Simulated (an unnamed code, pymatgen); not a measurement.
**Simulating diffraction from MgTlBr₃**

Aim: the powder lines of MgTlBr3, from the structure by a short script. A made-up structure: cell and coordinates come from a PBE relaxation of a made-up starting structure.

Library: pymatgen 2026.9.24; kinematic powder neutron diffraction, constant wavelength, bound coherent scattering lengths of natural elements, Lorentz factor 1/(sin² θ cos θ), nuclear scattering alone.

## Run 1: neutrons of λ = 1.225 Å

sample.cif:

```cif
data_sample
_cell_length_a 5.34800
_cell_length_b 5.34800
_cell_length_c 5.34800
_cell_angle_alpha 90.0000
_cell_angle_beta 90.0000
_cell_angle_gamma 90.0000
_space_group_name_H-M_alt 'Pm-3m'
_space_group_IT_number 221
loop_
_space_group_symop_operation_xyz
  'x,y,z'
  '-x,-y,-z'
  '-y,x,z'
  'y,-x,-z'
  '-x,-y,z'
  'x,y,-z'
  'y,-x,z'
  '-y,x,-z'
  'x,-y,-z'
  '-x,y,z'
  '-y,-x,-z'
  'y,x,z'
  '-x,y,-z'
  'x,-y,z'
  'y,x,-z'
  '-y,-x,z'
  'z,x,y'
  '-z,-x,-y'
  'z,-y,x'
  '-z,y,-x'
  'z,-x,-y'
  '-z,x,y'
  'z,y,-x'
  '-z,-y,x'
  '-z,x,-y'
  'z,-x,y'
  '-z,-y,-x'
  'z,y,x'
  '-z,-x,y'
  'z,x,-y'
  '-z,y,x'
  'z,-y,-x'
  'y,z,x'
  '-y,-z,-x'
  'x,z,-y'
  '-x,-z,y'
  '-y,z,-x'
  'y,-z,x'
  '-x,z,y'
  'x,-z,-y'
  '-y,-z,x'
  'y,z,-x'
  '-x,-z,-y'
  'x,z,y'
  'y,-z,-x'
  '-y,z,x'
  'x,-z,y'
  '-x,z,-y'
loop_
_atom_site_label
_atom_site_type_symbol
_atom_site_fract_x
_atom_site_fract_y
_atom_site_fract_z
_atom_site_occupancy
  Tl1 Tl 0.000000 0.000000 0.000000 1
  Br1 Br 0.500000 0.500000 0.000000 1
  Mg1 Mg 0.500000 0.500000 0.500000 1
```

run.py:

```python
from pymatgen.analysis.diffraction.neutron import NDCalculator
from pymatgen.core import Structure

s = Structure.from_file("sample.cif")
print(s.composition.formula, "|", len(s), "sites | density %.3f g/cm^3" % s.density)
calc = NDCalculator(wavelength=1.225)
pat = calc.get_pattern(s, two_theta_range=(0, 60))
print("2theta      d       I   hkl x multiplicity")
for tt, d, i, hkls in zip(pat.x, pat.d_hkls, pat.y, pat.hkls):
    if i >= 1:
        print("%7.3f %7.4f %7.2f  " % (tt, d, i) + " ".join("(" + " ".join(map(str, h["hkl"])) + ")x%d" % h["multiplicity"] for h in hkls))
```

```console
$ python run.py
```

```text
Mg1 Tl1 Br3 | 5 sites | density 5.085 g/cm^3
2theta      d       I   hkl x multiplicity
 13.153  5.3480    3.68  (1 0 0)x6
 18.642  3.7816   17.40  (1 1 0)x12
 22.883  3.0877   81.40  (1 1 1)x8
 26.483  2.6740   97.19  (2 0 0)x6
 29.677  2.3917    3.02  (2 1 0)x24
 32.585  2.1833   11.92  (2 1 1)x24
 37.802  1.8908  100.00  (2 2 0)x12
 40.191  1.7827    2.16  (3 0 0)x6 (2 2 1)x24
 42.467  1.6912    7.37  (3 1 0)x24
 44.649  1.6125   70.56  (3 1 1)x24
 46.749  1.5438   45.81  (2 2 2)x8
 48.779  1.4833    1.23  (3 2 0)x24
 50.748  1.4293   10.86  (3 2 1)x48
 54.531  1.3370   26.61  (4 0 0)x6
 56.356  1.2971    1.95  (3 2 2)x24 (4 1 0)x24
 58.144  1.2605    6.55  (3 3 0)x12 (4 1 1)x24
 59.897  1.2269   43.62  (3 3 1)x24
```

Time and hardware: 1.2 s on 4 threads of Arm Neoverse V2, on a shared host, peak memory 0.16 GiB.

17 lines are printed; the strongest is 220 at 37.80° (d = 1.891 Å).

**Reading.** The cell of run 1 is cubic, Pm-3m. In the true structure no condition holds for general hkl: the lattice is primitive. The space group sets no further condition on zones or rows. Absences alone leave P23, Pm-3, P432, P-43m and Pm-3m; intensities must choose among them.

[Logs are printed without paths, hosts, clocks, repeated set-up lines and the standing remarks that a program may print on its own settings, such as how far it seeks lower states.]

[A formula made up here can match a known compound.]
